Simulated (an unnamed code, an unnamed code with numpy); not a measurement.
# AlGaN2 ([0001] superlattice of 4 + 4 bilayers, cell built by hand): band edges, effective masses and transport, part 5 of 5

Wanted: the gap, valleys, effective masses and constant-relaxation-time transport of AlGaN2 ([0001] superlattice of 4 + 4 bilayers, cell built by hand).

unnamed code; DFT r2SCAN, scalar-relativistic, plane waves, PAW; PAW set soft_1.

So far, gap on the ground-state mesh (eV): step 2 (a first look on a coarse mesh) 3.06; step 3 (rough relaxation) 2.92; step 4 (relaxing the structure) 2.92; step 5 (tighter thresholds) 2.92; step 7 (curvature at the band edges) 2.92.

The structure was built from a prototype and need not be the compound's stable phase.

## 8. Boltzmann transport at constant relaxation time (continued)

Mean of the diagonal. Table of Seebeck coefficient by p-type doping:

```
p-type doping (cm^-3)  300 K (μV/K)  600 K (μV/K)  900 K (μV/K)
               1.0e17           784           853           928
               1.0e18           586           655           730
               3.0e18           491           560           636
               1.0e19           387           456           532
               3.0e19           291           362           438
               1.0e20           185           260           336
               3.0e20          88.9           175           248
               1.0e21          84.1           132           162
```

The density of states has structure finer than the step of the table below, so its rows give means over 0.2 eV, whole bins alone (the curve runs from -1.5 to 4.42 eV). Peaks (eV: height): -0.60: 4.11.

Table of density of states by energy, zero at the valence-band maximum; means over each step:

```
energy (eV)  density of states (states/eV/cell)
       -1.4                                14.0
       -1.2                                9.17
       -1.0                                6.67
       -0.8                                4.08
       -0.6                                3.11
       -0.4                                2.13
       -0.2                               0.820
        0.0                               0.359
        0.2                                   0
        0.4                                   0
        0.6                                   0
        0.8                                   0
        1.0                                   0
        1.2                                   0
        1.4                                   0
        1.6                                   0
        1.8                                   0
        2.0                                   0
        2.2                                   0
        2.4                                   0
        2.6                                   0
        2.8                                   0
        3.0                              0.0637
        3.2                               0.117
        3.4                               0.133
        3.6                               0.155
        3.8                               0.181
        4.0                               0.277
        4.2                               0.387
```

Settings: bands on 18×18×2 points, 420 star functions (5 a point), sums on 96×96×11; no shift of the gap.

The thermal density-of-states mass of electrons, 0.31 mₑ, agrees with 0.3 mₑ from the curvature and the valley count.

## 9. What came out

| Quantity | Value |
| --- | --- |
| gap | 2.925 eV, direct |
| valence-band maximum | Γ |
| conduction-band minimum | Γ |
| electron masses (mₑ) | 0.254, 0.254, 0.419 |
| hole masses along [100], from the top branch down (mₑ) | 1.77, 0.27 |
| hole masses along [001], from the top branch down (mₑ) |  |
| Seebeck coefficient at 300 K, p-type 1e19 cm⁻³ (x, y, z) | 376, 376, 409 µV/K |

**Reading.** AlGaN2 ([0001] superlattice of 4 + 4 bilayers, cell built by hand) has a direct gap of 2.92 eV at this level, from Γ to Γ, with conductivity masses of 0.29 mₑ (from the curvature) for electrons and 1.5 mₑ (thermal average) for holes. The conduction valley is anisotropic: its heaviest mass is 1.6 times its lightest. The valence top is 2-fold degenerate, so holes have several branches whose masses depend on direction. At 1e20 cm⁻³ and 300 K the power factor over τ is larger for holes, by a factor of 5.7; equal relaxation times are assumed, which favours heavy bands. Between 1e17 and 1e18 cm⁻³ the Seebeck coefficient of holes falls by 198 µV/K, the (k/e) ln 10 = 198 µV/K a decade of a non-degenerate gas. At 300 K and 1e18 cm⁻³ the holes give a Lorenz number of 1.43e-8 V²/K², against 1.86e-8 for one parabolic band: bands that are flat along one direction or narrow against kT pull it down (1.49e-8 in two dimensions). Semilocal functionals usually give gaps that are too small, and light masses that are too light along with them. Spin–orbit coupling is left out, which can shift and split bands of the heavier elements. The PAW files were made for PBE, whichever functional acts on the valence electrons. The cell was built by hand with ideal stacking and relaxed free-standing, without a substrate.

Wall times in the study that this comes from, which may hold more runs than are used here (unnamed code, r2SCAN, AlGaN2, 16 atoms, cutoff 600 eV), all on 4 threads of Intel Xeon at 2.50GHz (Skylake/Cascade Lake), shared host:

| run | k-mesh | dense mesh | runs | wall time |
| --- | --- | --- | --- | --- |
| SCF | 6×6×1 | – | 1 | 22 s |
| cell relaxation | 9×9×1 | – | 3 | 2.3 to 2.9 min each |
| SCF, dense-mesh levels and bands, from a saved state | 9×9×1 | 18×18×2 | 1 | 2.3 min |
| SCF and states at listed k-points, from a saved state | 9×9×1 | – | 1 | 2.4 min |

Each time is that of one step. Some steps read the files of earlier runs, which need not all be listed here.

[Launcher and loader lines and one remark on files are left out of these logs.]

[Logs are printed without paths, hosts, clocks, repeated set-up lines and the standing remarks that a program may print on its own settings, such as how far it seeks lower states.]

[Hosts, paths, dates, database ids (printed as entryN), source tags and the programs' standing remarks are cut or masked in the printed files.]
